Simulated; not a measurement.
# Dielectric response of Li2O (111) films, part 2 of 4

Wanted: ε of antifluorite Li2O (111) by finite fields on slabs, and the band edges against the vacuum where run.

Plane-wave DFT, PBE, built-in PAW (the session's first sound run).

So far, gap on the k-mesh (eV): step 2 (relaxation, 6 atoms, units 2) 2.88; step 3 (applied field, field 0.1 V/Å) 2.75.

## Step 4: Single point, 6 atoms, units 2, field -0.1 V/Å

The input, input.yaml:

```yaml
crystal:
  lattice:
    - [3.2668333279, -2.9e-09, 0.0]
    - [-1.6334166614, 2.8291606533, 0.0]
    - [0.0, 0.0, 22.0010373655]
  atoms:
    - { symbol: Li, position: [0.6666666667, 0.3333333333, 0.4106945973] }
    - { symbol: O, position: [0.3333333333, 0.6666666667, 0.4388256574] }
    - { symbol: Li, position: [0.0, 0.0, 0.469498444] }
    - { symbol: Li, position: [0.3333333333, 0.6666666667, 0.530501556] }
    - { symbol: O, position: [0.0, 0.0, 0.5611743453] }
    - { symbol: Li, position: [0.6666666667, 0.3333333333, 0.5893054] }
kpoints:
  mp_grid: { grid: [12, 12, 1] }
hamiltonian:
  xc: pbe
scf:
  occupations: { method: fixed }
  convergence: { dr2_threshold: 1.0e-10 }
efield:
  axis: 3
  dipole_correction: true
  ramp_position: 0.97
  ramp_width: 0.06
  amplitude: -0.1
output:
  write_potential: true
  write_density: true
  volumetric_format: npy
```

On the command line:

```
$ dft run input.yaml --threads 4 --pin off --max-ram 8192MiB --backend cpu --events-out ev --progress --plain --runs-dir out
```

Numbers of over 12 decimals in the logs are rounded to 6 here.

What it wrote:

```text
[...]
Crystal: 6 atoms, lattice volume = 203.342 Å³
Basis set: ecut = 420 eV, 4069 PW (Γ)
Bands: 18, of which v1, the nominal top of the filled ones, is band 12 counted from 1 (11 counted from 0)
Symmetry: 6 space group operations
k-points: 19 of 144 (time reversal used)
[...]
k-point 0: bands = [... 8 lower, -2.4985, -2.4985, -2.2672, -2.2672, 0.4804, 0.9585, 1.5448, 2.5940, ... 2 higher]
  k-point 1: bands = [... 8 lower, -2.6062, -2.5659, -2.4165, -2.3062, 0.6068, 1.0722, 1.6730, 2.7152, ... 2 higher]
  k-point 2: bands = [... 8 lower, -2.7928, -2.7372, -2.7228, -2.4161, 0.9733, 1.4097, 2.0559, 3.0775, ... 2 higher]
  k-point 18: bands = [... 8 lower, -3.8749, -3.3970, -2.9830, -2.9044, 4.8261, 5.5506, 5.7572, 6.0428, ... 2 higher]
[key lines of the parts left out:]
SCF converged after 12 iterations
Free energy (F): -1959.110178 eV
Fermi energy:    -2.267227 eV
Dipole field:    D = -0.021651 V/Å  (p = -0.024330 e·Å, saw-weighted, corrected)
```

Run time: 2.8 s. Hardware: 4 threads of Arm Neoverse V1, shared host; peak memory 0.41 GiB.

The dipole is -0.0243 e·Å, and the gap on the mesh 2.748 eV.

## Step 5: Response with the atoms held, 6 atoms, units 2

This step: plane-wave DFT, PBE, built-in PAW; response to a field along the normal, atoms held.

The two fields give this film's response with the atoms held: the electronic part.

This step gave:

* equivalent conductor thickness p/(ε₀AE): 4.763 Å
* distance between the outer atoms: 3.930 Å
* thickness: 5.335 Å

Local field over the applied field, running mean. From the potentials at -0.1 and 0.1 V/Å; running mean over 2.667 Å, taken twice. Local field over applied field against z:

| z (Å) | local field over applied field |
| --- | --- |
| 4.5 | 0.995 |
| 5.0 | 0.988 |
| 5.5 | 0.973 |
| 6.0 | 0.943 |
| 6.5 | 0.890 |
| 7.0 | 0.809 |
| 7.5 | 0.704 |
| 8.0 | 0.583 |
| 8.5 | 0.467 |
| 9.0 | 0.375 |
| 9.5 | 0.315 |
| 10.0 | 0.284 |
| 10.5 | 0.276 |
| 11.0 | 0.276 |
| 11.5 | 0.276 |
| 12.0 | 0.284 |
| 12.5 | 0.315 |
| 13.0 | 0.375 |
| 13.5 | 0.467 |
| 14.0 | 0.583 |
| 14.5 | 0.703 |
| 15.0 | 0.809 |
| 15.5 | 0.890 |
| 16.0 | 0.943 |
| 16.5 | 0.973 |
| 17.0 | 0.988 |
| 17.5 | 0.995 |

The induced electron density oscillates, so the rows of the table below give means over windows of 0.5 Å about each position, cut where the curve ends. Its maxima inside the range that stand out by 2 % of the span (Å: e/Å³ per V/Å): 8.51: 0.00317, 9.68: 9.9e-4, 11.59: 0.00346, 12.61: 0.00119. Its minima: 9.39: -0.00119, 10.41: -0.00346, 12.32: -9.9e-4, 13.49: -0.00317.

Electrons, planar mean, per unit field. Table of induced electron density by z; means over each step:

| z (Å) | induced electron density (e/Å³ per V/Å) |
| --- | --- |
| 4.5 | 9.8e-6 |
| 5.0 | 2.5e-5 |
| 5.5 | 6.3e-5 |
| 6.0 | 1.5e-4 |
| 6.5 | 3.4e-4 |
| 7.0 | 7.4e-4 |
| 7.5 | 0.00145 |
| 8.0 | 0.00246 |
| 8.5 | 0.00306 |
| 9.0 | 0.00151 |
| 9.5 | -2.3e-4 |
| 10.0 | -8.3e-4 |
| 10.5 | -0.00300 |
| 11.0 | -3.7e-6 |
| 11.5 | 0.00299 |
| 12.0 | 8.3e-4 |
| 12.5 | 2.3e-4 |
| 13.0 | -0.00150 |
| 13.5 | -0.00306 |
| 14.0 | -0.00246 |
| 14.5 | -0.00146 |
| 15.0 | -7.4e-4 |
| 15.5 | -3.4e-4 |
| 16.0 | -1.5e-4 |
| 16.5 | -6.4e-5 |
| 17.0 | -2.5e-5 |
| 17.5 | -9.8e-6 |

By hand: between -0.1 and 0.1 V/Å the dipole changes by 0.04866 e·Å, a slope of 0.2433 e·Å²/V. A perfect conductor of thickness t has p = ε₀AEt, so t = 180.95 × 0.2433 / 9.242 = 4.76 Å (e/ε₀ = 180.95 V·Å, A in Å²).

The induced dipole is that of a conductor 4.76 Å thick.

## Step 6: Field on, atoms free, 6 atoms, field 0.05 V/Å

This step: plane-wave DFT, PBE, built-in PAW.

Now the atoms may follow the field. A weak field makes forces of meV/Å to tens of meV/Å, so the force tolerance is set well below the usual one.

input.yaml, as its differences from that of step 4:

```diff
@@ -24,3 +24,6 @@
   ramp_width: 0.06
-  amplitude: -0.1
+  amplitude: 0.05
+relax:
+  f_tol: 0.0006
+  max_steps: 70
 output:
```

What it wrote:

```text
[...]
Crystal: 6 atoms, lattice volume = 203.342 Å³
Basis set: ecut = 420 eV, 4069 PW (Γ), exchange–correlation on 48×48×300 points (8 copies of the dense FFT grid, shifted against one another)
Bands: 18, of which v1, the nominal top of the filled ones, is band 12 counted from 1 (11 counted from 0)
Symmetry: 6 space group operations
k-points: 19 of 144 (time reversal used)
[...]
SCF iter   1: F=—  HF=-1965.706387 eV  |F-HF|=—  |Δ(HF+E_count)|=         —  Δρ=7.79e-2  dr2=1.86e1  ethr=3.10e-3  p=0.018 e·Å  D=1.62e-2 V/Å  ΔV_dip=-0.36 eV  dr2_dipole=1.35e-4  V_vac-E_F(+/−)=16.23/15.59 eV  ⟨swp⟩=5.5  Hψ=1720  notcnv=0  defer=71
[...]
SCF iter  12: F=-1959.109198 eV  HF=-1959.109198 eV  |F-HF|=1.82e-11  |Δ(HF+E_count)|=  4.20e-10  Δρ=2.12e-7  dr2=9.40e-11  ethr=1.00e-12  p=0.012 e·Å  D=1.08e-2 V/Å  ΔV_dip=-0.24 eV  dr2_dipole=2.40e-13  V_vac-E_F(+/−)=4.30/3.54 eV  ⟨swp⟩=5.4  Hψ=1725  notcnv=0
SCF 1 converged in 12 iterations: F = -1959.109198 eV  dr2 = 9.40e-11
[...]
relax step   1: F+E_penalty+E_count = -1959.10919846 eV  Δ(F+E_penalty+E_count) = +0.000e0 eV  max|allowed force component| = 2.674e-2 eV/Å  Δτ_max = 0.0000 Å  (12 SCF iters, accepted)
[...]
SCF iter   6: F=-1959.109263 eV  HF=-1959.109263 eV  |F-HF|=1.66e-11  |Δ(HF+E_count)|=   2.64e-9  Δρ=1.74e-7  dr2=4.64e-11  ethr=1.00e-12  p=0.014 e·Å  D=1.25e-2 V/Å  ΔV_dip=-0.27 eV  dr2_dipole=6.74e-13  V_vac-E_F(+/−)=4.29/3.56 eV  ⟨swp⟩=4.9  Hψ=1701  notcnv=0
SCF 2 converged in 6 iterations: F = -1959.109263 eV  dr2 = 4.64e-11
relax step   2: F+E_penalty+E_count = -1959.10926282 eV  Δ(F+E_penalty+E_count) = -6.436e-5 eV  max|allowed force component| = 1.041e-2 eV/Å  Δτ_max = 0.0012 Å  (6 SCF iters, accepted)
SCF iter   1: F=—  HF=-1959.109329 eV  |F-HF|=—  |Δ(HF+E_count)|=         —  Δρ=1.46e-4  dr2=2.30e-4  ethr=7.01e-6  p=0.014 e·Å  D=1.25e-2 V/Å  ΔV_dip=-0.27 eV  dr2_dipole=7.06e-5  V_vac-E_F(+/−)=4.29/3.56 eV  ⟨swp⟩=2.6  Hψ=813  notcnv=0  defer=76
[...]
SCF iter   7: F=-1959.109206 eV  HF=-1959.109206 eV  |F-HF|=1.73e-11  |Δ(HF+E_count)|=   1.85e-9  Δρ=2.09e-7  dr2=5.70e-11  ethr=1.00e-12  p=0.018 e·Å  D=1.60e-2 V/Å  ΔV_dip=-0.35 eV  dr2_dipole=6.28e-13  V_vac-E_F(+/−)=4.25/3.60 eV  ⟨swp⟩=5.0  Hψ=1611  notcnv=0
SCF 3 converged in 7 iterations: F = -1959.109206 eV  dr2 = 5.70e-11
relax step   3: F+E_penalty+E_count = -1959.10920577 eV  Δ(F+E_penalty+E_count) = +5.705e-5 eV  max|allowed force component| = 2.850e-2 eV/Å  Δτ_max = 0.0028 Å  (7 SCF iters, rejected (line search))
SCF iter   1: F=—  HF=-1959.109352 eV  |F-HF|=—  |Δ(HF+E_count)|=         —  Δρ=1.05e-4  dr2=1.19e-4  ethr=4.95e-6  p=0.018 e·Å  D=1.60e-2 V/Å  ΔV_dip=-0.35 eV  dr2_dipole=3.60e-5  V_vac-E_F(+/−)=4.25/3.60 eV  ⟨swp⟩=2.3  Hψ=792  notcnv=0  defer=74
[...]
SCF iter   7: F=-1959.109274 eV  HF=-1959.109274 eV  |F-HF|=6.82e-13  |Δ(HF+E_count)|=   1.27e-9  Δρ=1.40e-7  dr2=2.28e-11  ethr=1.00e-12  p=0.015 e·Å  D=1.35e-2 V/Å  ΔV_dip=-0.30 eV  dr2_dipole=2.34e-13  V_vac-E_F(+/−)=4.28/3.57 eV  ⟨swp⟩=5.0  Hψ=1570  notcnv=0
SCF 4 converged in 7 iterations: F = -1959.109274 eV  dr2 = 2.28e-11
relax step   4: F+E_penalty+E_count = -1959.10927361 eV  Δ(F+E_penalty+E_count) = -1.079e-5 eV  max|allowed force component| = 4.611e-4 eV/Å  Δτ_max = 0.0007 Å  (7 SCF iters, accepted)
NSCF: frozen V_eff on 19 k-points
the band table was solved once a step of the walk had ended and its energy, with any forces and stress, was formed, with the checks that follow a solve (2799 applications of the Hamiltonian). They found nothing against the state; the energy, forces and stress were not computed again (output.eigenvalues in the input reference)
[...]
SCF converged after 7 iterations
[...]
Free energy (F): -1959.109274 eV
[...]
Internal energy: -1959.109274 eV  (E = F + TS)
E sigma→0 (E₀):  -1959.109274 eV
Fermi energy:    -2.273089 eV
Dipole field:    D = 0.013492 V/Å  (p = 0.015162 e·Å, saw-weighted, corrected)
Work function:   not extracted (applied field tilts the vacuum); planar V_es + V_field profile in the machine report
[...]
--- Forces (eV/Å), atoms counted from 1 ---
  atom   1  Li     0.00000000     0.00000000     0.00000851
  atom   2  O     -0.00000000     0.00000000    -0.00009166
  atom   3  Li     0.00000000    -0.00000000    -0.00035282
  atom   4  Li    -0.00000000     0.00000000     0.00046113
  atom   5  O      0.00000000    -0.00000000     0.00003610
  atom   6  Li     0.00000000    -0.00000000    -0.00006129
  max |Σ_I F_I| component: 2.83e-8 eV/Å
--- Band table (eV; the first three rows and the last of 19) ---
  k-point 0: bands = [... 8 lower, -2.4904, -2.4904, -2.2731, -2.2731, 0.5888, 0.8717, 1.7369, 2.4736, ... 2 higher]
  k-point 1: bands = [... 8 lower, -2.5978, -2.5586, -2.4231, -2.3112, 0.7202, 0.9794, 1.8674, 2.5941, ... 2 higher]
  k-point 2: bands = [... 8 lower, -2.7887, -2.7312, -2.7287, -2.4199, 1.0984, 1.3031, 2.2562, 2.9546, ... 2 higher]
  k-point 18: bands = [... 8 lower, -3.9041, -3.3973, -2.9480, -2.9371, 4.8303, 5.6382, 5.6797, 6.0830, ... 2 higher]
--- Relaxed structure (4 steps of the walk, 3 accepted, 0 SCFs on fresh bases) ---
  F+E_penalty+E_count = -1959.10927361 eV   max|allowed force component| = 4.611e-4 eV/Å
  atoms:
    - { symbol: Li, position: [0.666667, 0.333333, 0.410766] }
    - { symbol: O, position: [0.333333, 0.666667, 0.438743] }
    - { symbol: Li, position: [0, 0, 0.469516] }
    - { symbol: Li, position: [0.333333, 0.666667, 0.530518] }
    - { symbol: O, position: [0, 0, 0.561088] }
    - { symbol: Li, position: [0.666667, 0.333333, 0.589370] }
```

The job ended after 6 s (4 threads; peak memory 0.43 GiB).

Hardly anything moved in the relaxation; the energy changed by under 0.2 meV an atom.

This step gave:

| Item | Value |
| --- | --- |
| gap on the k-mesh | 2.862 eV |
| dipole along the normal | 0.01516 e·Å |

The relaxation took 4 steps and lowered the energy by 7.5e-5 eV; the largest force on the free atoms ends at 4.6e-4 eV/Å.

The dipole is 0.0152 e·Å, and the gap on the mesh 2.862 eV.

## Step 7: Relaxing in the field, 6 atoms, field -0.05 V/Å

The opposite sign, again from the field-free geometry; the difference of the two cancels what relaxes without a field.

input.yaml, as its differences from that of step 6:

```diff
@@ -24,3 +24,3 @@
   ramp_width: 0.06
-  amplitude: 0.05
+  amplitude: -0.05
 relax:
```

What it wrote:

```text
[...]
Crystal: 6 atoms, lattice volume = 203.342 Å³
Basis set: ecut = 420 eV, 4069 PW (Γ), exchange–correlation on 48×48×300 points (8 copies of the dense FFT grid, shifted against one another)
Bands: 18, of which v1, the nominal top of the filled ones, is band 12 counted from 1 (11 counted from 0)
Symmetry: 6 space group operations
k-points: 19 of 144 (time reversal used)
[...]
F+E_penalty+E_count = -1959.10927363 eV   max|allowed force component| = 2.990e-4 eV/Å
  atoms:
    - { symbol: Li, position: [0.666667, 0.333333, 0.410628] }
    - { symbol: O, position: [0.333333, 0.666667, 0.438911] }
    - { symbol: Li, position: [0, 0, 0.469480] }
    - { symbol: Li, position: [0.333333, 0.666667, 0.530488] }
    - { symbol: O, position: [0, 0, 0.561259] }
    - { symbol: Li, position: [0.666667, 0.333333, 0.589234] }
[key lines of the parts left out:]
SCF converged after 4 iterations
Free energy (F): -1959.109274 eV
Fermi energy:    -2.273105 eV
Dipole field:    D = -0.013499 V/Å  (p = -0.015169 e·Å, saw-weighted, corrected)
```

Elapsed: 5.6 s, on 4 threads; peak memory 0.42 GiB; 21 s of CPU time.

No atom moved by 0.005 Å in the relaxation.

The relaxation took 4 steps and lowered the energy by 7.5e-5 eV; the largest force on the free atoms ends at 3.0e-4 eV/Å.

The dipole is -0.0152 e·Å, and the gap on the mesh 2.862 eV.

## Step 8: Response with the atoms relaxed, 6 atoms, units 2

This step: plane-wave DFT, PBE, built-in PAW; response to a field along the normal, atoms relaxed.

The two relaxed runs give the static response.

This step gave:

- equivalent conductor thickness p/(ε₀AE): 5.938 Å

Local field over the applied field, running mean. From the potentials at -0.05 and 0.05 V/Å; running mean over 2.667 Å, taken twice. Table of local field over applied field by z:

| z (Å) | local field over applied field |
| --- | --- |
| 4.11 | 0.998 |
| 4.55 | 0.996 |
| 4.84 | 0.993 |
| 5.28 | 0.985 |
| 5.57 | 0.976 |
| 6.01 | 0.955 |
| 6.31 | 0.922 |
| 6.75 | 0.817 |
| 7.04 | 0.739 |
| 7.48 | 0.637 |
| 7.77 | 0.557 |
| 8.21 | 0.411 |
| 8.51 | 0.312 |
| 8.95 | 0.189 |
| 9.39 | 0.149 |
| 9.68 | 0.139 |
| 10.12 | 0.109 |
| 10.41 | 0.0938 |
| 10.85 | 0.0891 |
| 11.15 | 0.0898 |
| 11.59 | 0.0961 |
| 11.88 | 0.112 |
| 12.32 | 0.142 |
| 12.61 | 0.151 |
| 13.05 | 0.191 |
| 13.49 | 0.312 |
| 13.79 | 0.410 |
| 14.23 | 0.556 |
| 14.52 | 0.636 |
| 14.96 | 0.738 |
| 15.25 | 0.816 |
| 15.69 | 0.921 |
| 15.99 | 0.955 |
| 16.43 | 0.976 |
| 16.72 | 0.985 |
| 17.16 | 0.993 |
| 17.45 | 0.996 |
| 17.89 | 0.998 |

The induced dipole is that of a conductor 5.94 Å thick.

## Step 9: Relaxation, 9 atoms, units 3

This step: plane-wave DFT, PBE, built-in PAW.

System of this step: Li2O (111), 3 units. The cell holds 9 atoms: 6 Li and 3 O. Its edges and angles: a = 3.267 Å, b = 3.267 Å, c = 24.668 Å, α = 90.0°, β = 90.0°, γ = 120.0°. It derives from Li2O (antifluorite Li2O). Vacuum lies along c.

The next thickness, treated alike, so that differences show the interior and the faces cancel.

The input, input.yaml:

```yaml
crystal:
  lattice:
    - [3.26683333, 0.0, 0.0]
    - [-1.63341666, 2.82916065, 0.0]
    - [0.0, 0.0, 24.6683956091]
  atoms:
    - { symbol: Li, position: [0.66666667, 0.33333333, 0.3648392925] }
    - { symbol: O, position: [0.33333333, 0.66666667, 0.391871434] }
    - { symbol: Li, position: [0.0, 0.0, 0.4189035755] }
    - { symbol: Li, position: [0.33333333, 0.66666667, 0.4729678585] }
    - { symbol: O, position: [0.0, 0.0, 0.5] }
    - { symbol: Li, position: [0.66666667, 0.33333333, 0.5270321415] }
    - { symbol: Li, position: [0.0, 0.0, 0.5810964245] }
    - { symbol: O, position: [0.66666667, 0.33333333, 0.608128566] }
    - { symbol: Li, position: [0.33333333, 0.66666667, 0.6351607075] }
kpoints:
  mp_grid: { grid: [12, 12, 1] }
hamiltonian:
  xc: pbe
scf:
  occupations: { method: fixed }
  convergence: { dr2_threshold: 1.0e-09 }
efield:
  axis: 3
  dipole_correction: true
  ramp_position: 0.97
  ramp_width: 0.06
relax:
  f_tol: 0.003
  max_steps: 100
output:
  eigenvalues: true
  write_potential: true
  write_density: true
  volumetric_format: npy
  elf: true
```

What it wrote:

```text
[...]
Crystal: 9 atoms, lattice volume = 227.995 Å³
Basis set: ecut = 420 eV, 4547 PW (Γ), exchange–correlation on 48×48×360 points (8 copies of the dense FFT grid, shifted against one another)
Bands: 27, of which v1, the nominal top of the filled ones, is band 18 counted from 1 (17 counted from 0)
Symmetry: 6 space group operations
[...]
- { symbol: Li, position: [-1.6741130919812974e-19, 0, 0.418644] }
    - { symbol: Li, position: [0.333333, 0.666667, 0.472951] }
    - { symbol: O, position: [0, 0, 0.500000] }
    - { symbol: Li, position: [0.666667, 0.333333, 0.527049] }
    - { symbol: Li, position: [1.6741215018901922e-19, 0, 0.581356] }
    - { symbol: O, position: [0.666667, 0.333333, 0.608718] }
    - { symbol: Li, position: [0.333333, 0.666667, 0.633833] }
[key lines of the parts left out:]
SCF converged after 7 iterations
Free energy (F): -2938.971489 eV
Fermi energy:    -1.711461 eV
Dipole field:    D = 0.000000 V/Å  (p = 0.000000 e·Å, saw-weighted, corrected)
Work function:   Φ+ = 3.9429 eV   Φ− = 3.9429 eV
```

Wall time 16 s (4 threads); peak memory 0.56 GiB.

The steps of the relaxation:

| step | energy less that of the first step (eV) | largest force component (eV/Å) |
| --- | --- | --- |
| 1 | 0.0000 | 0.2444 |
| 2 | -0.0091 | 0.0782 |
| 3 | -0.0104 | 0.0164 |
| 4 | -0.0105 | 0.0053 |
| 5 | -0.0105 | 0.0003 |

The run keeps the 6 symmetry operations that it works with, so distortions that break them were not tested.

The atoms that moved most (Å):

| atom | dx | dy | dz | length |
| --- | --- | --- | --- | --- |
| Li1 | 0.000 | 0.000 | 0.033 | 0.033 |
| Li9 | 0.000 | 0.000 | -0.033 | 0.033 |
| O2 | 0.000 | 0.000 | -0.015 | 0.015 |
| O8 | 0.000 | 0.000 | 0.015 | 0.015 |
| Li7 | 0.000 | 0.000 | 0.006 | 0.006 |
| Li3 | 0.000 | 0.000 | -0.006 | 0.006 |

The relaxation took 5 steps and lowered the energy by 0.011 eV; the largest force on the free atoms ends at 2.5e-4 eV/Å.

The gap is 2.97 eV, with the valence edge 3.94 eV and the conduction edge 0.98 eV under the upper vacuum level.

## Step 10: Atoms held, 9 atoms, units 3, field 0.1 V/Å

The input, input.yaml:

```yaml
crystal:
  lattice:
    - [3.2668333279, -2.9e-09, 0.0]
    - [-1.6334166614, 2.8291606533, 0.0]
    - [0.0, 0.0, 24.6683956091]
  atoms:
    - { symbol: Li, position: [0.6666666667, 0.3333333333, 0.3661666908] }
    - { symbol: O, position: [0.3333333333, 0.6666666667, 0.3912824692] }
    - { symbol: Li, position: [0.0, 0.0, 0.418644168] }
    - { symbol: Li, position: [0.3333333333, 0.6666666667, 0.472951338] }
    - { symbol: O, position: [0.0, 0.0, 0.4999999989] }
    - { symbol: Li, position: [0.6666666667, 0.3333333333, 0.5270486641] }
    - { symbol: Li, position: [0.0, 0.0, 0.5813558333] }
    - { symbol: O, position: [0.6666666667, 0.3333333333, 0.6087175282] }
    - { symbol: Li, position: [0.3333333333, 0.6666666667, 0.6338333095] }
kpoints:
  mp_grid: { grid: [12, 12, 1] }
hamiltonian:
  xc: pbe
scf:
  occupations: { method: fixed }
  convergence: { dr2_threshold: 1.0e-10 }
efield:
  axis: 3
  dipole_correction: true
  ramp_position: 0.97
  ramp_width: 0.06
  amplitude: 0.1
output:
  write_potential: true
  write_density: true
  volumetric_format: npy
```

What it wrote:

```text
[...]
Crystal: 9 atoms, lattice volume = 227.995 Å³
Basis set: ecut = 420 eV, 4547 PW (Γ)
Bands: 27, of which v1, the nominal top of the filled ones, is band 18 counted from 1 (17 counted from 0)
Symmetry: 6 space group operations
k-points: 19 of 144 (time reversal used)
[...]
k-point 0: bands = [... 14 lower, -1.8481, -1.8481, -1.6764, -1.6764, 1.0262, 1.5406, 2.0661, 3.1185, ... 5 higher]
  k-point 1: bands = [... 14 lower, -1.9553, -1.8969, -1.8187, -1.7146, 1.1468, 1.6588, 2.1948, 3.2437, ... 5 higher]
  k-point 2: bands = [... 14 lower, -2.2189, -2.0311, -2.0155, -1.8189, 1.5018, 2.0063, 2.5782, 3.6163, ... 5 higher]
  k-point 18: bands = [... 14 lower, -2.8836, -2.7099, -2.4503, -2.2898, 5.4666, 5.5899, 6.0674, 6.3941, ... 5 higher]
[key lines of the parts left out:]
SCF converged after 14 iterations
Free energy (F): -2938.973239 eV
Fermi energy:    -1.676420 eV
Dipole field:    D = 0.026451 V/Å  (p = 0.033328 e·Å, saw-weighted, corrected)
```

It took 4.7 s on 4 threads; peak memory 0.51 GiB.

The dipole is 0.0333 e·Å, and the gap on the mesh 2.703 eV.

## Step 11: Atoms held, 9 atoms, units 3, field -0.1 V/Å

input.yaml, as its differences from that of step 10:

```diff
@@ -27,3 +27,3 @@
   ramp_width: 0.06
-  amplitude: 0.1
+  amplitude: -0.1
 output:
```

What it wrote:

```text
[...]
Crystal: 9 atoms, lattice volume = 227.995 Å³
Basis set: ecut = 420 eV, 4547 PW (Γ)
Bands: 27, of which v1, the nominal top of the filled ones, is band 18 counted from 1 (17 counted from 0)
Symmetry: 6 space group operations
k-points: 19 of 144 (time reversal used)
[...]
k-point 0: bands = [... 14 lower, -1.8481, -1.8481, -1.6764, -1.6764, 1.0262, 1.5406, 2.0661, 3.1185, ... 5 higher]
  k-point 1: bands = [... 14 lower, -1.9553, -1.8969, -1.8187, -1.7146, 1.1468, 1.6588, 2.1948, 3.2437, ... 5 higher]
  k-point 2: bands = [... 14 lower, -2.2189, -2.0311, -2.0155, -1.8189, 1.5018, 2.0063, 2.5782, 3.6163, ... 5 higher]
  k-point 18: bands = [... 14 lower, -2.8836, -2.7099, -2.4503, -2.2898, 5.4666, 5.5899, 6.0674, 6.3941, ... 5 higher]
[key lines of the parts left out:]
SCF converged after 14 iterations
Free energy (F): -2938.973239 eV
Fermi energy:    -1.676419 eV
Dipole field:    D = -0.026451 V/Å  (p = -0.033328 e·Å, saw-weighted, corrected)
```

Run time: 4.6 s. Hardware: 4 threads; peak memory 0.51 GiB.

The dipole is -0.0333 e·Å, and the gap on the mesh 2.703 eV.

(Continued in part 3 of 4.)

[Logs are printed without paths, hosts, clocks, repeated set-up lines and the standing remarks that a program may print on its own settings, such as how far it seeks lower states.]

[Hosts, paths, dates, database ids (printed as entryN), source tags and the programs' standing remarks are cut or masked in the printed files.]

[Maps of the electrostatic potential energy from the program leave out the sawtooth potential of an applied field or a dipole correction, so their vacuum need not be flat; planar profiles and work functions include it.]
